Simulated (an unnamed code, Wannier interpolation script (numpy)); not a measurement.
# 1 ML V on Os(0001), fcc site, 2 substrate layers: anomalous Hall and Nernst conductivities from Wannier functions

How large a transverse current does the Berry curvature of 1 ML V on Os(0001), fcc site, 2 substrate layers drive, and how does it follow the filling?

Program: the unnamed code. Level of theory: PBE, plane waves, spinors with spin–orbit coupling; Wannier interpolation. Results are calculated unless marked as measured.

### 1. Starting point

The cell holds 3 atoms: 2 Os and 1 V. Cell: a = 2.734 Å, b = 2.734 Å, c = 18.359 Å, α = 90.0°, β = 90.0°, γ = 120.0°. pseudomorphic film on a typed substrate lattice, hard-sphere layer spacings, unrelaxed, 14 A of vacuum. Vacuum lies along c.

 

### 2. Self-consistent run

Anomalous and spin Hall currents need spin–orbit coupling here, so the states are spinors from the start. The run fixes the density and the energy scale for the windows of the Wannier step. With the coupling on, the direction of the moments lowers the symmetry and decides which components may be finite. A path through the zone is solved too, as a test for the model.

Starting order: signs +−+ on the magnetic atoms, majority spin along (0.00, 0.00, 1.00).

input.yaml reads:

```yaml
crystal:
  lattice:
    - [2.7341, 0.0, 0.0]
    - [-1.36705, 2.3678, 0.0]
    - [0.0, 0.0, 18.359021]
  atoms:
    - { symbol: Os, position: [0.0, 0.0, 0.381284], spin: 1.0, spin_axis: [0.0, 0.0, 1.0] }
    - { symbol: Os, position: [0.666667, 0.333333, 0.498929], spin: 1.0, spin_axis: [0.0, 0.0, -1.0] }
    - { symbol: V, position: [0.333333, 0.666667, 0.618716], spin: 1.5, spin_axis: [0.0, 0.0, 1.0] }
kpoints:
  mp_grid: { grid: [9, 9, 1] }
  band_path:
    path:
      - [0.0, 0.0, 0.0]
      - [0.5000000045, -6.0e-09, 0.0]
      - [0.3333333363, 0.3333333244, 0.0]
      - [0.0, 0.0, 0.0]
    npoints: 15
scf:
  occupations: { method: fermi_dirac, width: 0.05 }
  n_extra_bands: 35
  max_iter: 120
hamiltonian:
  xc: pbe
  pseudopotentials: { kind: nc_fr }
magnetization:
  noncollinear: true
  spin_orbit: true
basis:
  ecutwfc: 910.0
output:
  write_bands: true
  eigenvalues: true
checkpoint:
  write: ck
```

Run with:

```console
$ dft run input.yaml --threads 4 --pin off --max-ram 10240MiB --backend cpu --events-out ev --progress --plain --runs-dir out
```

Numbers of over 12 decimals in the logs are rounded to 6 here.

The log of the run:

```text
Warning: the atoms were moved onto the symmetric positions of the space group found under crystal.symmetry.tolerance 1.0e-5 (fractional; no operation is sought that the atoms, as they stand in a round, miss by more than twice it, and no atom is moved by as much as it), and the run uses the moved positions. Before a round's move an operation carried an atom to 2.73e-6 Å from where it should land, the largest such dist [...]
Warning: basis.ecutwfc = 910 eV is below the records' recommended 1142.878222 eV, and the density's cutoff is lower with it unless basis.ecutrho_ratio is high enough to keep the records' density cutoff: compare with a run at a higher cutoff
scf.n_extra_bands = 35 over 45 filled bands (N_el = 45.0): the run solves 80 bands
Engine: dft, x86_64-unknown-linux-gnu
Pseudopotentials: kind: nc_fr
Pseudopotential: Os, nc_fr, valence charge 16, recommended cutoff 1006.821291 eV (normal), Os.nc_fr.paw (PseudoDojo's, or run here from an input of PseudoDojo's: the run reads no file of this project's for it)
Pseudopotential: V, nc_fr, valence charge 13, recommended cutoff 1142.878222 eV (normal), V.nc_fr.paw (PseudoDojo's, or run here from an input of PseudoDojo's: the run reads no file of this project's for it)
Functional definition: PBE
  parameter kappa = 0.804
  parameter beta = 0.066725
  exchange = pbe_x(kappa = kappa, mu = beta*pi^2/3)
  correlation = pbe_c(beta = beta)
Crystal: 3 atoms, lattice volume = 118.853 Å³
Basis set: ecut = 910 eV, 7435 PW (Γ)
Bands: 80, of which v1, the nominal top of the filled ones, is band 45 counted from 1 (44 counted from 0)
Symmetry: 3 space group operations + 3 with time reversal
Magnetic group: BNS 156.51 (UNI 1281), of the structure as read, at distance tolerance 4.9e-5 Å
k-points: 19 of 81 (time reversal used)
Projection manifold: j_resolved (fully-relativistic pseudo-atomic orbitals)
Non-local potential: Os, projectors of the file, l = 0: 2, l = 1: 4, l = 2: 4, l = 3: 4
Non-local potential: V, projectors of the file, l = 0: 2, l = 1: 4, l = 2: 4
Initial density: superposition of atomic densities (neutral atoms: chi_scale 0, normalization atom)
Starting moments: Σ|m| = 3.5 μB on 3 of 3 sites
Initial wavefunctions: pseudopotential atomic-orbital guess
Functional: x = pbe(κ = 0.804, μ = 0.219515), c = pbe(β = 0.066725)
SCF iter   1: F=—  HF=-7524.258450 eV  |F-HF|=—  |Δ(HF+E_count)|=         —  Δρ=6.25e-2  dr2=4.15e1  dr2_m=7.76e-1  ethr=3.10e-3  |M|=1.29e0 ∫|m|=1.91e0 μB  |m|>n=1.1e-1 m-floor=1.1e-1 τ_xc=0.0e0 mc-row=1.1e-1  β_m=0.30  ⟨swp⟩=12.3  Hψ=11738  notcnv=0  defer=328
preconditioner: auto → none  [metal: Δε(μ)=0.047 eV  Ē_g=10.699 eV  σ=0.050 eV  W_gap=0.22  n_scr=12 (ndim 8)  ℏωp=15.6 eV  f_vac=0.541  D(μ)=5.62/eV (n_scr^D=58)  sad-step TF]
SCF iter   2: F=—  HF=-7523.621733 eV  |F-HF|=—  |Δ(HF+E_count)|=   6.37e-1  Δρ=5.09e-2  dr2=1.38e1  dr2_m=5.97e-1  ethr=3.10e-3  |M|=1.16e0 ∫|m|=1.64e0 μB  |m|>n=5.4e-2 m-floor=5.5e-2 τ_xc=2.5e-3 mc-row=5.5e-2 uncertified=18  β_m=0.30  ⟨swp⟩=3.8  Hψ=2486  notcnv=0  defer=424
SCF iter   3: F=—  HF=-7527.810549 eV  |F-HF|=—  |Δ(HF+E_count)|=    4.19e0  Δρ=1.35e-1  dr2=1.70e2  dr2_m=2.45e-1  ethr=3.10e-3  |M|=9.59e-1 ∫|m|=1.54e0 μB  |m|>n=6.0e-2 m-floor=6.0e-2 τ_xc=2.0e-3 mc-row=6.0e-2 uncertified=16  β_m=0.30  ⟨swp⟩=4.5  Hψ=3707  notcnv=0  defer=432
SCF iter   4: F=—  HF=-7523.696948 eV  |F-HF|=—  |Δ(HF+E_count)|=    4.11e0  Δρ=4.96e-2  dr2=3.10e1  dr2_m=2.32e-1  ethr=3.10e-3  |M|=9.93e-1 ∫|m|=1.34e0 μB  |m|>n=4.3e-2 m-floor=4.4e-2 τ_xc=2.6e-3 mc-row=4.4e-2 uncertified=87  β_m=0.30  ⟨swp⟩=4.5  Hψ=3031  notcnv=0  defer=436
SCF iter   5: F=—  HF=-7523.015598 eV  |F-HF|=—  |Δ(HF+E_count)|=   6.81e-1  Δρ=3.67e-2  dr2=1.88e1  dr2_m=1.09e-1  ethr=3.10e-3  |M|=1.11e0 ∫|m|=1.39e0 μB  |m|>n=2.5e-2 m-floor=2.6e-2 τ_xc=2.9e-3 mc-row=2.6e-2 uncertified=42  β_m=0.30  ⟨swp⟩=3.1  Hψ=2246  notcnv=0  defer=427
SCF iter   6: F=—  HF=-7522.756757 eV  |F-HF|=—  |Δ(HF+E_count)|=   2.59e-1  Δρ=1.43e-2  dr2=1.36e0  dr2_m=5.58e-2  ethr=3.10e-3  |M|=1.10e0 ∫|m|=1.35e0 μB  |m|>n=2.2e-2 m-floor=2.3e-2 τ_xc=2.1e-3 mc-row=2.3e-2 uncertified=67  β_m=0.30  ⟨swp⟩=1.7  Hψ=1718  notcnv=0  defer=424
SCF iter   7: F=—  HF=-7522.750944 eV  |F-HF|=—  |Δ(HF+E_count)|=   5.81e-3  Δρ=1.06e-2  dr2=7.00e-2  dr2_m=3.05e-2  ethr=3.02e-3  |M|=1.17e0 ∫|m|=1.37e0 μB  |m|>n=1.0e-3 m-floor=1.1e-3 τ_xc=1.9e-3 mc-row=1.1e-3 uncertified=1656  β_m=0.30  ⟨swp⟩=1.1  Hψ=1310  notcnv=0  defer=422
SCF iter   8: F=—  HF=-7522.757558 eV  |F-HF|=—  |Δ(HF+E_count)|=   6.61e-3  Δρ=8.64e-3  dr2=2.98e-2  dr2_m=2.04e-2  ethr=1.55e-4  |M|=1.15e0 ∫|m|=1.33e0 μB  |m|>n=1.0e-3 m-floor=1.7e-3 τ_xc=1.9e-3 mc-row=1.7e-3 uncertified=2077  β_m=0.30  ⟨swp⟩=2.4  Hψ=1719  notcnv=0  defer=424
SCF iter   9: F=—  HF=-7522.762270 eV  |F-HF|=—  |Δ(HF+E_count)|=   4.71e-3  Δρ=6.92e-3  dr2=1.74e-3  dr2_m=1.30e-2  ethr=6.61e-5  |M|=1.13e0 ∫|m|=1.30e0 μB  |m|>n=2.4e-4 m-floor=2.9e-4 τ_xc=2.0e-3 mc-row=2.9e-4 uncertified=2843  β_m=0.30  ⟨swp⟩=1.4  Hψ=1121  notcnv=0  defer=424
SCF iter  10: F=—  HF=-7522.765991 eV  |F-HF|=—  |Δ(HF+E_count)|=   3.72e-3  Δρ=5.79e-3  dr2=1.47e-4  dr2_m=9.14e-3  ethr=3.86e-6  |M|=1.13e0 ∫|m|=1.28e0 μB  |m|>n=2.9e-5 m-floor=6.4e-5 τ_xc=2.2e-3 mc-row=6.4e-5 uncertified=4299  β_m=0.30  ⟨swp⟩=2.9  Hψ=2099  notcnv=0  defer=424
[...]
spin-set hold released at iteration 11 (site moments contracting): the magnetisation degrees of freedom join the quasi-Newton model from the next iteration; the mixer history was flushed
[...]
SCF iter  23: F=—  HF=-7522.774712 eV  |F-HF|=—  |Δ(HF+E_count)|=   1.24e-4  Δρ=7.46e-5  dr2=4.63e-5  dr2_m=1.00e-6  ethr=3.16e-8  |M|=1.02e0 ∫|m|=1.11e0 μB  |m|>n=0.0e0 m-floor=0.0e0 τ_xc=3.9e-3 mc-row=0.0e0 uncertified=346  β_m=0.22  ⟨swp⟩=2.7  Hψ=1632  notcnv=0  defer=424
SCF iter  24: F=—  HF=-7522.774711 eV  |F-HF|=—  |Δ(HF+E_count)|=   7.44e-7  Δρ=4.11e-5  dr2=2.85e-6  dr2_m=4.67e-7  ethr=3.16e-8  |M|=1.02e0 ∫|m|=1.11e0 μB  |m|>n=0.0e0 m-floor=0.0e0 τ_xc=3.8e-3 mc-row=0.0e0 uncertified=351  β_m=0.23  ⟨swp⟩=2.1  Hψ=1371  notcnv=0  defer=424
SCF iter  25: F=—  HF=-7522.774711 eV  |F-HF|=—  |Δ(HF+E_count)|=   2.55e-7  Δρ=3.15e-5  dr2=2.23e-7  dr2_m=2.75e-7  ethr=6.34e-9  |M|=1.02e0 ∫|m|=1.11e0 μB  |m|>n=0.0e0 m-floor=0.0e0 τ_xc=3.9e-3 mc-row=0.0e0 uncertified=353  β_m=0.55  ⟨swp⟩=2.3  Hψ=1549  notcnv=0  defer=424
SCF iter  26: F=—  HF=-7522.774712 eV  |F-HF|=—  |Δ(HF+E_count)|=   3.23e-7  Δρ=1.51e-5  dr2=5.06e-7  dr2_m=6.29e-8  ethr=4.96e-10  |M|=1.02e0 ∫|m|=1.11e0 μB  |m|>n=0.0e0 m-floor=0.0e0 τ_xc=3.9e-3 mc-row=0.0e0 uncertified=413  β_m=0.55  ⟨swp⟩=3.0  Hψ=2269  notcnv=0  defer=424
SCF iter  27: F=—  HF=-7522.774712 eV  |F-HF|=—  |Δ(HF+E_count)|=   3.66e-8  Δρ=7.21e-6  dr2=3.80e-7  dr2_m=1.02e-8  ethr=4.96e-10  |M|=1.02e0 ∫|m|=1.11e0 μB  |m|>n=0.0e0 m-floor=0.0e0 τ_xc=3.9e-3 mc-row=0.0e0 uncertified=402  β_m=0.44  ⟨swp⟩=3.5  Hψ=2283  notcnv=0  defer=424
SCF iter  28: F=—  HF=-7522.774712 eV  |F-HF|=—  |Δ(HF+E_count)|=   1.73e-8  Δρ=4.47e-6  dr2=2.44e-8  dr2_m=5.56e-9  ethr=2.22e-10  |M|=1.02e0 ∫|m|=1.11e0 μB  |m|>n=0.0e0 m-floor=0.0e0 τ_xc=3.9e-3 mc-row=0.0e0 uncertified=405  β_m=0.39  ⟨swp⟩=19.8  Hψ=10484  notcnv=0
SCF iter  29: F=—  HF=-7522.774712 eV  |F-HF|=—  |Δ(HF+E_count)|=  3.36e-10  Δρ=3.58e-6  dr2=8.70e-9  dr2_m=3.56e-9  ethr=5.42e-11  |M|=1.02e0 ∫|m|=1.11e0 μB  |m|>n=0.0e0 m-floor=0.0e0 τ_xc=3.9e-3 mc-row=0.0e0 uncertified=405  β_m=0.43  ⟨swp⟩=4.9  Hψ=3851  notcnv=0
SCF iter  30: F=—  HF=-7522.774712 eV  |F-HF|=—  |Δ(HF+E_count)|=   3.27e-9  Δρ=2.64e-6  dr2=4.38e-8  dr2_m=1.93e-9  ethr=1.93e-11  |M|=1.02e0 ∫|m|=1.11e0 μB  |m|>n=0.0e0 m-floor=0.0e0 τ_xc=3.9e-3 mc-row=0.0e0 uncertified=378  β_m=0.38  ⟨swp⟩=5.0  Hψ=3909  notcnv=0  recentre
SCF iter  31: F=—  HF=-7522.774712 eV  |F-HF|=—  |Δ(HF+E_count)|=   7.16e-9  Δρ=5.93e-6  dr2=5.12e-7  dr2_m=1.04e-9  ethr=1.93e-11  |M|=1.02e0 ∫|m|=1.11e0 μB  |m|>n=0.0e0 m-floor=0.0e0 τ_xc=3.9e-3 mc-row=0.0e0 uncertified=392  β_m=0.20  ⟨swp⟩=3.5  Hψ=2673  notcnv=0
SCF iter  32: F=-7522.774712 eV  HF=-7522.774712 eV  |F-HF|=1.89e-8  |Δ(HF+E_count)|=   5.91e-9  Δρ=1.28e-6  dr2=1.94e-8  dr2_m=4.45e-10  ethr=1.93e-11  |M|=1.02e0 ∫|m|=1.11e0 μB  |m|>n=0.0e0 m-floor=0.0e0 τ_xc=3.9e-3 mc-row=0.0e0 uncertified=394  ⟨swp⟩=3.8  Hψ=4391  notcnv=0
SCF 1 converged in 32 iterations: F = -7522.774712 eV  dr2 = 1.94e-8
NSCF: frozen V_eff on 46 k-points
SCF converged after 32 iterations
Magnetization: |M| = 1.0197 μB,  M = (+0.0000, +0.0000, +1.0197) μB
Absolute magnetization: 1.1100 μB (∫|m|)
  site 0: m = (+0.0000, +0.0000, +0.0126) μB, |m| = 0.0126 μB  (R = 1.10 Å)
  site 1: m = (-0.0000, +0.0000, -0.0274) μB, |m| = 0.0274 μB  (R = 1.10 Å)
  site 2: m = (+0.0000, -0.0000, +0.7543) μB, |m| = 0.7543 μB  (R = 1.12 Å)
Free energy (F): -7522.774712 eV
Harris-Foulkes:  -7522.774712 eV  (|F-HF|=1.89e-8)
Internal energy: -7522.733266 eV  (E = F + TS)
E sigma→0 (E₀):  -7522.753989 eV
Entropy (-TS):   -0.041445 eV (-13.815 meV/atom)
Fermi energy:    5.075069 eV
--- Per-component energies (eV) ---
  E_band       = -1094.397621
  E_kinetic    = 2350.804287
  E_local      = -42050.952351  (includes V_loc(G=0)·N_el)
  E_nonlocal   = 313.624930
  E_hartree    = 19687.509353
  E_xc         = -1434.921775
  E_vxc        = -1082.894862  (∫ρ·V_xc dr)
  E_ewald      = 13611.202290
  E_smearing   = -0.041445  (= −TS)
  E_closure    = -0.000000  (closes the sum)
  Σ components = -7522.774712   (vs F -7522.774712, Δ=0.00e0)
--- Band table (eV; the first three rows and the last of 19) ---
  k-point 0: bands = [... 41 lower, 3.7780, 4.2570, 4.6734, 4.7284, 4.8587, 4.9438, 5.0140, 5.2419, ... 31 higher]
  k-point 1: bands = [... 41 lower, 3.7026, 4.1329, 4.3632, 4.5577, 4.6230, 4.7241, 4.8356, 5.0111, ... 31 higher]
  k-point 2: bands = [... 41 lower, 3.9408, 4.0475, 4.2574, 4.4166, 4.6219, 4.8917, 5.0059, 5.1369, ... 31 higher]
  k-point 18: bands = [... 41 lower, 4.4358, 4.8036, 4.9756, 5.1967, 5.2509, 5.5525, 5.6319, 6.2772, ... 31 higher]
```

Run time: 74 s. Hardware: 4 threads of Intel Xeon 6975P-C (Granite Rapids), shared host; peak memory 2.2 GiB.

Numbers from this step:

* Fermi energy: 5.075 eV
* magnetization: 1.020 μB

Spin moment about the atom, smooth weight 0.5 Å wide by atom:

| atom | x (μB) | y (μB) | z (μB) | size |
| --- | --- | --- | --- | --- |
| Os1 | 0.000 | 0.000 | 0.010 | 0.010 |
| Os2 | 0.000 | 0.000 | -0.019 | 0.019 |
| V3 | 0.000 | 0.000 | 0.727 | 0.727 |

The run ends ferromagnetic; some typed moments changed sign, turned or fell under 0.15 μB.

The cutoff lies under the one recommended for these potentials, to save time; total energies need not be converged at it.

### 3. The Wannier set

Hall sums need up to millions of k-points, far too many to solve directly. Wannier functions carry the Hamiltonian from a coarse mesh to any point. States in the frozen window are kept exactly on the mesh, and the wide outer window gives the s and p orbitals states to project on.

Trial orbitals: Os 6s, Os 6p, Os 5d, V 4s, V 4p and V 3d (54 spinor functions). The windows are counted from the Fermi energy of the run before: outer to 38.0 eV above it, frozen to 3.0 eV.

input.yaml, the sections that differ from step 2:

```yaml
kpoints:
  mp_grid: { grid: [9, 9, 1] }
checkpoint:
  read: ck
  post_process_only: true
output:
  wannier:
    kmesh: [6, 6, 1]
    projections:
      - { species: Os, l: s, shell: 6 }
      - { species: Os, l: p, shell: 6 }
      - { species: Os, l: d, shell: 5 }
      - { species: V, l: s, shell: 4 }
      - { species: V, l: p, shell: 4 }
      - { species: V, l: d, shell: 3 }
    seedname: w
    disentanglement: { window: [-4.51, 43.08], frozen_window: [-4.51, 8.08] }
# crystal, scf, hamiltonian, magnetization, basis: as in step 2
```

The log of the run:

```text
[...]
Os: the file doesn't list 6p, so it is added from the neutral free atom
V: the file doesn't list 4p, so it is added from the neutral free atom
[...]
Crystal: 3 atoms, lattice volume = 118.853 Å³
Basis set: ecut = 910 eV, 7435 PW (Γ)
Bands: 80, of which v1, the nominal top of the filled ones, is band 45 counted from 1 (44 counted from 0)
Symmetry: 3 space group operations + 3 with time reversal
[...]
k-points: 19 of 81 (time reversal used)
Projection manifold: j_resolved (fully-relativistic pseudo-atomic orbitals)
[...]
Stability of the state it starts from, as read at its close in the noncollinear treatment: not read negative (Ritz values of 1 − χ₀K, real part plus size of imaginary part, from 0.42 to 0.54, by its mixing steps under the symmetry group of the SCF that read it)
Starting moments: Σ|m| = 3.5 μB on 3 of 3 sites; this step starts from the density that it was given
[...]
NSCF: frozen V_eff on 19 k-points
SCF 1: post-processed at a frozen density
[...]
WARN: eigensolver did not converge (k=1): 2 band(s) unlocked after 2 eigensolves, warm-restarted (20 sweeps on the last) at ethr=4.18e-12 eV (storage-precision floor; scheduled 1.00e-12 eV) (lowest unlocked band 78, counted from 0; max residual 1.80e-4 eV among the unlocked bands, 1.80e-4 eV over every band; other slots of this pass that fall short are told together in one closing line; warning suppressed until the next SCF loop or pass starts)
WARN: eigensolver did not converge in 6 slots of this pass, the one above among them; of largest residual over every band (k=5): 2 band(s) unlocked (lowest unlocked band 78, counted from 0; max residual 6.68e-4 eV among the unlocked bands, 6.68e-4 eV over every band); of lowest unlocked band (k=11): band 77
the Wannier pass solved 12 of the 36 points of its mesh, and has the states at the others by symmetry: states obtained by the crystal's operations at points that were solved too leave a residual of 4.31e-13 eV (read by the count's bands and the next), within 1.11e-5 eV
[...]
post-processed at a frozen density (a non-self-consistent diagonalisation pass)
Frozen density: held to its close (this run's Kohn–Sham map moves it by 0.999 times the closing residual that it is held to, a close tighter than 2.5e-8 e/Å³ being held as that figure; up to 4 times is held)
Magnetization: |M| = 1.0197 μB,  M = (+0.0000, -0.0000, +1.0197) μB
Absolute magnetization: 1.1100 μB (∫|m|)
  site 0: m = (+0.0000, -0.0000, +0.0126) μB, |m| = 0.0126 μB  (R = 1.10 Å)
  site 1: m = (-0.0000, -0.0000, -0.0274) μB, |m| = 0.0274 μB  (R = 1.10 Å)
  site 2: m = (+0.0000, -0.0000, +0.7543) μB, |m| = 0.7543 μB  (R = 1.12 Å)
Free energy (F): -7522.774712 eV
[...]
Internal energy: -7522.733266 eV  (E = F + TS)
E sigma→0 (E₀):  -7522.753989 eV
Entropy (-TS):   -0.041445 eV (-13.815 meV/atom)
Fermi energy:    5.075069 eV
[...]
--- Band table (eV; the first three rows and the last of 19) ---
  k-point 0: bands = [... 41 lower, 3.7780, 4.2570, 4.6734, 4.7284, 4.8587, 4.9438, 5.0140, 5.2419, ... 31 higher]
  k-point 1: bands = [... 41 lower, 3.7026, 4.1329, 4.3632, 4.5577, 4.6230, 4.7241, 4.8356, 5.0111, ... 31 higher]
  k-point 2: bands = [... 41 lower, 3.9408, 4.0475, 4.2574, 4.4166, 4.6219, 4.8917, 5.0059, 5.1369, ... 31 higher]
  k-point 18: bands = [... 41 lower, 4.4358, 4.8036, 4.9756, 5.1967, 5.2509, 5.5525, 5.6319, 6.2772, ... 31 higher]
```

It took 2 min on 4 threads; peak memory 3.2 GiB.

The run warns that some states missed the solver's threshold; the test on the path below shows whether that reached the model.

The run wrote the overlaps, projections and energies for the next step.

(Continued in part 2 of 2.)

[Logs and program files are shortened in this print: banners, set-up blocks, solver, clock and traceback lines can be left out without a mark of their own.]

[Logs are printed without paths, hosts, clocks, repeated set-up lines and the standing remarks that a program may print on its own settings, such as how far it seeks lower states.]

[Hosts, paths, dates, database ids (printed as entryN), source tags and the programs' standing remarks are cut or masked in the printed files.]

[Where a cell is said to come from a database of computed structures, the database is the Materials Project.]

[Lattice constants of own cells that a recipe calls measured were typed without a cited source.]
